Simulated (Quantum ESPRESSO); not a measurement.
# BN (3C polytype, cell built by hand): band edges, effective masses and transport, part 4 of 5

How do electrons and holes move in BN (3C polytype, cell built by hand)? Find the band edges, their curvature and the transport coefficients against doping.

Quantum ESPRESSO 7.5; DFT PBEsol, scalar-relativistic, plane waves, GBRV ultrasoft pseudopotentials.

So far, gap on the ground-state mesh (eV): step 2 (a first look on a coarse mesh) 4.29; step 3 (relaxation) 4.29. The relaxed cell has a = 3.607 Å (conventional setting).

### 5. Band mesh and path

Transport needs the bands over the whole zone. They are solved at fixed density on 18×18×18 points, with empty bands.

nscf.in

```
 &control
  verbosity = 'high'
    calculation='nscf',
    prefix='x',
    outdir='./tmp',
    pseudo_dir='./pseudo',
 /
 &system
  nbnd = 12
    ibrav=0,
    nat=2,
    ntyp=2,
    ecutwfc=45.0,
    ecutrho=270.0,
    occupations='fixed',
 /
 &electrons
  diago_full_acc = .true.
  diago_thr_init = 1.0d-9
    conv_thr=1.0d-12,
    mixing_beta=0.7,
    electron_maxstep=100,
 /
ATOMIC_SPECIES
 B      10.8100  B.upf
 N      14.0070  N.upf
CELL_PARAMETERS angstrom
     0.000000000    1.803708681    1.803708681
     1.803708681    0.000000000    1.803708681
     1.803708681    1.803708681    0.000000000
ATOMIC_POSITIONS crystal
 B      0.000000000   0.000000000   0.000000000
 N      0.750000000   0.750000000   0.750000000
K_POINTS automatic
 18 18 18 0 0 0
```

Launch:

```bash
$ OMP_NUM_THREADS=1 mpirun -n 4 pw.x -nk 4 -in nscf.in > nscf.out
```

Log:

```text
[banner, memory and clock lines left out]
Program PWSCF v.7.5

     Atomic positions and unit cell read from directory:
     ./tmp/x.save/

     Message from routine setup:
     using ibrav=0 with symmetry is DISCOURAGED, use correct ibrav instead

     G-vector sticks info

     bravais-lattice index     =            0
     lattice parameter (alat)  =       4.8204  a.u.
     unit-cell volume          =      79.2001 (a.u.)^3
     number of atoms/cell      =            2
     number of atomic types    =            2
     number of electrons       =         8.00
     number of Kohn-Sham states=           12
     kinetic-energy cutoff     =      45.0000  Ry
     charge density cutoff     =     270.0000  Ry
     Exchange-correlation= SLA  PW   PSX  PSC
                           (   1   4  10   8   0   0   0)

     celldm(1)=   4.820369  celldm(2)=   0.000000  celldm(3)=   0.000000
     celldm(4)=   0.000000  celldm(5)=   0.000000  celldm(6)=   0.000000

     crystal axes: (cart. coord. in units of alat)
               a(1) = (   0.000000   0.707107   0.707107 )
               a(2) = (   0.707107   0.000000   0.707107 )
               a(3) = (   0.707107   0.707107   0.000000 )

     reciprocal axes: (cart. coord. in units 2 pi/alat)
               b(1) = ( -0.707107  0.707107  0.707107 )
               b(2) = (  0.707107 -0.707107  0.707107 )
               b(3) = (  0.707107  0.707107 -0.707107 )

     PseudoPot. # 1 for B  read from file:
     ./pseudo/B.upf
     Pseudo is Ultrasoft + core correction, Zval =  3.0
     Using radial grid of  781 points,  4 beta functions with:
                l(1) =   0
                l(2) =   0
                l(3) =   1
                l(4) =   1
     Q(r) pseudized with  8 coefficients,  rinner =    1.100   1.100   1.100

     PseudoPot. # 2 for N  read from file:
     ./pseudo/N.upf
     Pseudo is Ultrasoft + core correction, Zval =  5.0
     Using radial grid of  729 points,  4 beta functions with:
                l(1) =   0
                l(2) =   0
                l(3) =   1
                l(4) =   1
     Q(r) pseudized with  8 coefficients,  rinner =    0.900   0.900   0.900

     atomic species   valence    mass     pseudopotential
     B                 3.00    10.81000     B ( 1.00)
     N                 5.00    14.00700     N ( 1.00)

     24 Sym. Ops. (no inversion) found

   Cartesian axes

     site n.     atom                  positions (alat units)
         1        B      tau(   1) = (   0.0000000   0.0000000   0.0000000  )
         2        N      tau(   2) = (   1.0606602   1.0606602   1.0606602  )

   Crystallographic axes

     site n.     atom                  positions (cryst. coord.)
         1        B      tau(   1) = (  0.0000000  0.0000000  0.0000000  )
         2        N      tau(   2) = (  0.7500000  0.7500000  0.7500000  )

     number of k points=   195
                       cart. coord. in units 2pi/alat
        k(    1) = (   0.0000000   0.0000000   0.0000000), wk =   0.0003429
        k(    2) = (   0.0392837   0.0392837  -0.0392837), wk =   0.0027435
        k(    3) = (   0.0785674   0.0785674  -0.0785674), wk =   0.0027435
        k(    4) = (   0.1178511   0.1178511  -0.1178511), wk =   0.0027435
        k(    5) = (   0.1571348   0.1571348  -0.1571348), wk =   0.0027435
        k(    6) = (   0.1964186   0.1964186  -0.1964186), wk =   0.0027435
        [...]

                       cryst. coord.
        k(    1) = (   0.0000000   0.0000000   0.0000000), wk =   0.0003429
        k(    2) = (  -0.0000000  -0.0000000   0.0555556), wk =   0.0027435
        k(    3) = (  -0.0000000  -0.0000000   0.1111111), wk =   0.0027435
        k(    4) = (  -0.0000000  -0.0000000   0.1666667), wk =   0.0027435
        k(    5) = (  -0.0000000  -0.0000000   0.2222222), wk =   0.0027435
        k(    6) = (   0.0000000   0.0000000   0.2777778), wk =   0.0027435
        [...]

     Dense  grid:     5961 G-vectors     FFT dimensions: (  25,  25,  25)

     Smooth grid:     3215 G-vectors     FFT dimensions: (  24,  24,  24)

     Dynamical RAM for                 wfc:       0.07 MB

     Dynamical RAM for     wfc (w. buffer):       0.07 MB

     Dynamical RAM for           str. fact:       0.18 MB

     Dynamical RAM for           local pot:       0.00 MB

     Dynamical RAM for          nlocal pot:       0.10 MB

     Dynamical RAM for                qrad:       0.75 MB

     Dynamical RAM for          rho,v,vnew:       0.63 MB

     Dynamical RAM for           G-vectors:       0.37 MB

     Dynamical RAM for          h,s,v(r/c):       0.03 MB

     Dynamical RAM for          <psi|beta>:       0.00 MB

     Dynamical RAM for                 psi:       0.15 MB

     Dynamical RAM for                hpsi:       0.15 MB

     Dynamical RAM for                spsi:       0.15 MB

     Dynamical RAM for      wfcinit/wfcrot:       0.15 MB

     Dynamical RAM for           addusdens:       1.07 MB

     The potential is recalculated from file :
     ./tmp/x.save/charge-density

     Starting wfcs are    8 randomized atomic wfcs +    4 random wfcs

     Band Structure Calculation
     Davidson diagonalization with overlap

     Computing kpt #:     1  of    49 on this pool

     Computing kpt #:     2  of    49 on this pool

     Computing kpt #:     3  of    49 on this pool

     Computing kpt #:     4  of    49 on this pool

     Computing kpt #:     5  of    49 on this pool

     Computing kpt #:     6  of    49 on this pool

     Computing kpt #:     7  of    49 on this pool

     Computing kpt #:     8  of    49 on this pool

     Computing kpt #:     9  of    49 on this pool

     Computing kpt #:    10  of    49 on this pool

     Computing kpt #:    11  of    49 on this pool

     Computing kpt #:    12  of    49 on this pool

     Computing kpt #:    13  of    49 on this pool

     Computing kpt #:    14  of    49 on this pool

     Computing kpt #:    15  of    49 on this pool

     Computing kpt #:    16  of    49 on this pool

[...]
Computing kpt #:    42  of    49 on this pool

     Computing kpt #:    43  of    49 on this pool

     Computing kpt #:    44  of    49 on this pool

     Computing kpt #:    45  of    49 on this pool

     Computing kpt #:    46  of    49 on this pool

     Computing kpt #:    47  of    49 on this pool

     Computing kpt #:    48  of    49 on this pool

     Computing kpt #:    49  of    49 on this pool

     ethr =  1.00E-09,  avg # of iterations = 16.8

     End of band structure calculation

          k = 0.0000 0.0000 0.0000 (   411 PWs)   bands (ev):

    -9.0892  11.2300  11.2300  11.2300  20.0297  20.0297  20.0297  21.6266
    35.8527  38.9717  38.9717  39.4083

          k = 0.0393 0.0393-0.0393 (   405 PWs)   bands (ev):

    -9.0132  10.7999  11.1458  11.1458  20.1391  20.1577  20.1577  21.8844
    35.7433  37.4085  37.4085  39.2868

          k = 0.0786 0.0786-0.0786 (   396 PWs)   bands (ev):

    -8.7864   9.6827  10.9173  10.9173  20.3521  20.5001  20.5001  22.5900
    35.4305  36.0293  36.0293  39.1013

          k = 0.1179 0.1179-0.1179 (   396 PWs)   bands (ev):

    -8.4125   8.1851  10.6008  10.6008  20.5702  20.9507  20.9507  23.5116
    35.0030  35.0996  35.0996  39.0388

     [... levels at further points cut ...]
          k =-0.7071 0.3143 0.0000 (   400 PWs)   bands (ev):

    -3.0832   3.4557   4.2978   4.6390  20.4061  24.8736  24.8895  26.6673
    30.5450  36.8826  40.7087  44.5565

     highest occupied, lowest unoccupied level (ev):    11.2300   15.5214

     XML data file, pseudopotentials, collected wavefunctions
```

Wall time 4.8 s (4 MPI ranks of Intel Xeon at 2.70GHz, shared host); peak memory 0.08 GiB; 18 s of CPU time.

Numbers from this step:

```yaml
gap_on_the_band_mesh: 4.291 eV
```

### 6. Bands along a path

The levels are followed along a path through the zone.

A path through the symmetry points, for the eye.

bands.in, as its differences from nscf.in of step 5:

```diff
@@ -2,3 +2,3 @@
   verbosity = 'high'
-    calculation='nscf',
+    calculation='bands',
     prefix='x',
@@ -33,3 +33,12 @@
  N      0.750000000   0.750000000   0.750000000
-K_POINTS automatic
- 18 18 18 0 0 0
+K_POINTS crystal
+ 50
+   0.000000000  0.000000000  0.000000000 1
+  -0.062500000 -0.062500000  0.000000000 1
+  -0.125000000 -0.125000000  0.000000000 1
+  -0.187500000 -0.187500000  0.000000000 1
+  -0.250000000 -0.250000000  0.000000000 1
+  -0.312500000 -0.312500000  0.000000000 1
+  -0.375000000 -0.375000000  0.000000000 1
+  -0.437500000 -0.437500000  0.000000000 1
+      [... 42 more points cut here ...]
```

Launch:

```bash
$ OMP_NUM_THREADS=1 mpirun -n 4 pw.x -nk 4 -in bands.in > bands.out
```

Log:

```text
[banner, memory and clock lines left out]
Program PWSCF v.7.5

     Atomic positions and unit cell read from directory:
     ./tmp/x.save/

     Message from routine setup:
     using ibrav=0 with symmetry is DISCOURAGED, use correct ibrav instead

     G-vector sticks info

     bravais-lattice index     =            0
     lattice parameter (alat)  =       4.8204  a.u.
     unit-cell volume          =      79.2001 (a.u.)^3
     number of atoms/cell      =            2
     number of atomic types    =            2
     number of electrons       =         8.00
     number of Kohn-Sham states=           12
     kinetic-energy cutoff     =      45.0000  Ry
     charge density cutoff     =     270.0000  Ry
     Exchange-correlation= SLA  PW   PSX  PSC
                           (   1   4  10   8   0   0   0)

     celldm(1)=   4.820369  celldm(2)=   0.000000  celldm(3)=   0.000000
     celldm(4)=   0.000000  celldm(5)=   0.000000  celldm(6)=   0.000000

     crystal axes: (cart. coord. in units of alat)
               a(1) = (   0.000000   0.707107   0.707107 )
               a(2) = (   0.707107   0.000000   0.707107 )
               a(3) = (   0.707107   0.707107   0.000000 )

     reciprocal axes: (cart. coord. in units 2 pi/alat)
               b(1) = ( -0.707107  0.707107  0.707107 )
               b(2) = (  0.707107 -0.707107  0.707107 )
               b(3) = (  0.707107  0.707107 -0.707107 )

     PseudoPot. # 1 for B  read from file:
     ./pseudo/B.upf
     Pseudo is Ultrasoft + core correction, Zval =  3.0
     Using radial grid of  781 points,  4 beta functions with:
                l(1) =   0
                l(2) =   0
                l(3) =   1
                l(4) =   1
     Q(r) pseudized with  8 coefficients,  rinner =    1.100   1.100   1.100

     PseudoPot. # 2 for N  read from file:
     ./pseudo/N.upf
     Pseudo is Ultrasoft + core correction, Zval =  5.0
     Using radial grid of  729 points,  4 beta functions with:
                l(1) =   0
                l(2) =   0
                l(3) =   1
                l(4) =   1
     Q(r) pseudized with  8 coefficients,  rinner =    0.900   0.900   0.900

     atomic species   valence    mass     pseudopotential
     B                 3.00    10.81000     B ( 1.00)
     N                 5.00    14.00700     N ( 1.00)

     24 Sym. Ops. (no inversion) found

   Cartesian axes

     site n.     atom                  positions (alat units)
         1        B      tau(   1) = (   0.0000000   0.0000000   0.0000000  )
         2        N      tau(   2) = (   1.0606602   1.0606602   1.0606602  )

   Crystallographic axes

     site n.     atom                  positions (cryst. coord.)
         1        B      tau(   1) = (  0.0000000  0.0000000  0.0000000  )
         2        N      tau(   2) = (  0.7500000  0.7500000  0.7500000  )

     number of k points=    50
                       cart. coord. in units 2pi/alat
        k(    1) = (   0.0000000   0.0000000   0.0000000), wk =   0.0400000
        k(    2) = (   0.0000000   0.0000000  -0.0883883), wk =   0.0400000
        k(    3) = (   0.0000000   0.0000000  -0.1767767), wk =   0.0400000
        k(    4) = (  -0.0000000  -0.0000000  -0.2651650), wk =   0.0400000
        k(    5) = (   0.0000000   0.0000000  -0.3535534), wk =   0.0400000
        k(    6) = (   0.0000000   0.0000000  -0.4419417), wk =   0.0400000
        [...]

                       cryst. coord.
        k(    1) = (   0.0000000   0.0000000   0.0000000), wk =   0.0400000
        k(    2) = (  -0.0625000  -0.0625000   0.0000000), wk =   0.0400000
        k(    3) = (  -0.1250000  -0.1250000   0.0000000), wk =   0.0400000
        k(    4) = (  -0.1875000  -0.1875000  -0.0000000), wk =   0.0400000
        k(    5) = (  -0.2500000  -0.2500000   0.0000000), wk =   0.0400000
        k(    6) = (  -0.3125000  -0.3125000   0.0000000), wk =   0.0400000
        [...]

     Dense  grid:     5961 G-vectors     FFT dimensions: (  25,  25,  25)

     Smooth grid:     3215 G-vectors     FFT dimensions: (  24,  24,  24)

     Dynamical RAM for                 wfc:       0.07 MB

     Dynamical RAM for     wfc (w. buffer):       0.07 MB

     Dynamical RAM for           str. fact:       0.18 MB

     Dynamical RAM for           local pot:       0.00 MB

     Dynamical RAM for          nlocal pot:       0.10 MB

     Dynamical RAM for                qrad:       0.75 MB

     Dynamical RAM for          rho,v,vnew:       0.63 MB

     Dynamical RAM for           G-vectors:       0.37 MB

     Dynamical RAM for          h,s,v(r/c):       0.03 MB

     Dynamical RAM for          <psi|beta>:       0.00 MB

     Dynamical RAM for                 psi:       0.15 MB

     Dynamical RAM for                hpsi:       0.15 MB

     Dynamical RAM for                spsi:       0.15 MB

     Dynamical RAM for      wfcinit/wfcrot:       0.15 MB

     Dynamical RAM for           addusdens:       1.07 MB

     The potential is recalculated from file :
     ./tmp/x.save/charge-density

     Starting wfcs are    8 randomized atomic wfcs +    4 random wfcs

     Band Structure Calculation
     Davidson diagonalization with overlap

     Computing kpt #:     1  of    13 on this pool

     Computing kpt #:     2  of    13 on this pool

     Computing kpt #:     3  of    13 on this pool

     Computing kpt #:     4  of    13 on this pool

     Computing kpt #:     5  of    13 on this pool

     Computing kpt #:     6  of    13 on this pool

     Computing kpt #:     7  of    13 on this pool

     Computing kpt #:     8  of    13 on this pool

     Computing kpt #:     9  of    13 on this pool

     Computing kpt #:    10  of    13 on this pool

     Computing kpt #:    11  of    13 on this pool

     Computing kpt #:    12  of    13 on this pool

     Computing kpt #:    13  of    13 on this pool

     ethr =  1.00E-09,  avg # of iterations = 16.9

     End of band structure calculation

          k = 0.0000 0.0000 0.0000 (   411 PWs)   bands (ev):

    -9.0892  11.2300  11.2300  11.2300  20.0297  20.0297  20.0297  21.6266
    35.8527  38.9717  38.9717  39.4083

          k = 0.0000 0.0000-0.0884 (   403 PWs)   bands (ev):

    -8.9611  10.8880  10.9023  10.9023  19.8139  20.4639  20.4639  22.0124
    34.9242  36.6797  39.1508  39.7473

          k = 0.0000 0.0000-0.1768 (   391 PWs)   bands (ev):

    -8.5795   9.9779  10.0983  10.0983  19.3373  21.5829  21.5829  22.7901
    31.8883  37.0741  39.6871  40.7538

          k =-0.0000-0.0000-0.2652 (   399 PWs)   bands (ev):

    -7.9538   8.7110   9.1201   9.1201  18.7069  23.0711  23.0711  23.2455
    29.7800  37.8042  40.5804  42.3819

     [... levels at further points cut ...]
          k = 0.0000 0.0000-0.7071 (   388 PWs)   bands (ev):

    -3.4018   2.2211   6.2575   6.2575  15.5214  20.3559  29.2301  29.2301
    31.9762  38.5234  44.7926  44.7926

     XML data file, pseudopotentials, collected wavefunctions
```

Elapsed: 2.5 s, on 4 MPI ranks; peak memory 0.08 GiB; 8.6 s of CPU time.

Electronic bands along the path, in eV, zero at the Fermi or highest occupied level of the dense run; v1 is the highest filled band, c1 the lowest empty one:

| point | v3 | v2 | v1 | c1 | c2 | c3 |
| --- | --- | --- | --- | --- | --- | --- |
| Γ | 0.00 | 0.00 | 0.00 | 8.80 | 8.80 | 8.80 |
| halfway | -3.99 | -3.06 | -3.06 | 6.71 | 11.49 | 13.47 |
| X | -9.01 | -4.97 | -4.97 | 4.29 | 9.13 | 18.00 |
| halfway | -8.79 | -6.06 | -4.76 | 5.26 | 10.08 | 17.40 |
| U | -8.20 | -7.81 | -4.13 | 6.77 | 12.83 | 15.87 |
| jump to K | -8.20 | -7.81 | -4.13 | 6.77 | 12.83 | 15.87 |
| halfway | -5.80 | -3.98 | -1.13 | 10.64 | 10.70 | 11.16 |
| Γ | 0.00 | 0.00 | 0.00 | 8.80 | 8.80 | 8.80 |
| halfway | -5.54 | -1.14 | -1.14 | 9.66 | 10.33 | 10.33 |
| L | -10.84 | -1.96 | -1.96 | 10.19 | 10.66 | 10.66 |
| halfway | -9.83 | -4.88 | -3.50 | 9.47 | 11.18 | 14.44 |
| W | -7.63 | -7.10 | -6.63 | 9.47 | 13.36 | 14.37 |
| halfway | -8.59 | -5.87 | -5.79 | 6.38 | 10.81 | 16.30 |
| X | -9.01 | -4.97 | -4.97 | 4.29 | 9.13 | 18.00 |

The electronic bands as a text plot (rows in eV, shown from -8.0 to 8.8 only):

```
    8.4 |++++                         ++                    +
    7.8 |    +             +
    7.1 |     ++          +
    6.3 |                +                                   +
    5.7 |       ++      +                                     +
    5.0 |         +    +                                       +
    4.2 |          ++++                                         +
    3.6 |
    2.9 |
    2.2 |
    1.5 |
    0.8 |
    0.1 |*                         ******
   -0.6 | *                      **  *  ****
   -1.3 |  **                   *  **       ***
   -2.0 |    *                **   **    **    ******
   -2.8 |    ***            **   **                 **
   -3.5 |                  *               *          *
   -4.2 |     *****      **     ***                  * *
   -4.8 |          ******                             * *       *
   -5.5 |       **    *       ***           *          *     ***
   -6.2 |              **   **                           * **
   -7.0 |         *           **                        ****
   -7.7 |                ***                 **          ***
         Γ           X  U|K            Γ         L        W     X
```

On this path the gap is indirect, 4.29 eV, with the valence top at Γ and the conduction bottom at X. The least direct gap is 8.80 eV.

[end of part 4 of 5]

[Launcher and loader lines and one remark on files are left out of these logs.]

[Logs are printed without paths, hosts, clocks, repeated set-up lines and the standing remarks that a program may print on its own settings, such as how far it seeks lower states.]

[Hosts, paths, dates, database ids (printed as entryN), source tags and the programs' standing remarks are cut or masked in the printed files.]
